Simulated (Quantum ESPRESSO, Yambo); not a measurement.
An input for Quantum ESPRESSO 7.5 (HgBr2 (2H monolayer)):

```
&control
  calculation = 'scf'
  prefix = 'x'
  outdir = 'o'
  pseudo_dir = 'pseudo'
/
&system
  ibrav = 0
  nat = 3
  ntyp = 2
  ecutwfc = 76.0
  nbnd = 64
  force_symmorphic = .true.
  noncolin = .true.
  lspinorb = .true.
/
&electrons
  conv_thr = 1e-10
  electron_maxstep = 80
  mixing_beta = 0.5
/
ATOMIC_SPECIES
  Hg 200.59 Hg.upf
  Br 79.904 Br.upf
CELL_PARAMETERS angstrom
  3.9452135888 -0.0000000002 0.0000000000
  -1.9726067942 3.4166551913 0.0000000000
  0.0000000000 0.0000000000 15.0000000000
ATOMIC_POSITIONS crystal
  Hg 0.3333333333 0.6666666667 0.5000000000
  Br 0.6666666667 0.3333333333 0.6181663022
  Br 0.6666666667 0.3333333333 0.3818336978
K_POINTS automatic
  9 9 1 0 0 0
```

```sh
OMP_NUM_THREADS=1 mpirun -n 4 pw.x -nk 4 -in pw.in > pw.out
```

Question: Estimate wall time and host memory on 4 MPI ranks of Arm Neoverse V1, shared host.

It took 2.5 min; on shared hardware allow 76 s to 5.1 min. Peak host memory was 1.9 GiB.

[Paths, hosts, dates, memory and timing lines, banners, echoed tables and standing remarks are left out of the program output.]

[Logs are printed without paths, hosts, clocks, repeated set-up lines and the standing remarks that a program may print on its own settings, such as how far it seeks lower states.]

[Runs of the session that timed out or met a known fault of the program may be left out.]

[Hosts, paths, dates, database ids (printed as entryN), source tags and the programs' standing remarks are cut or masked in the printed files.]
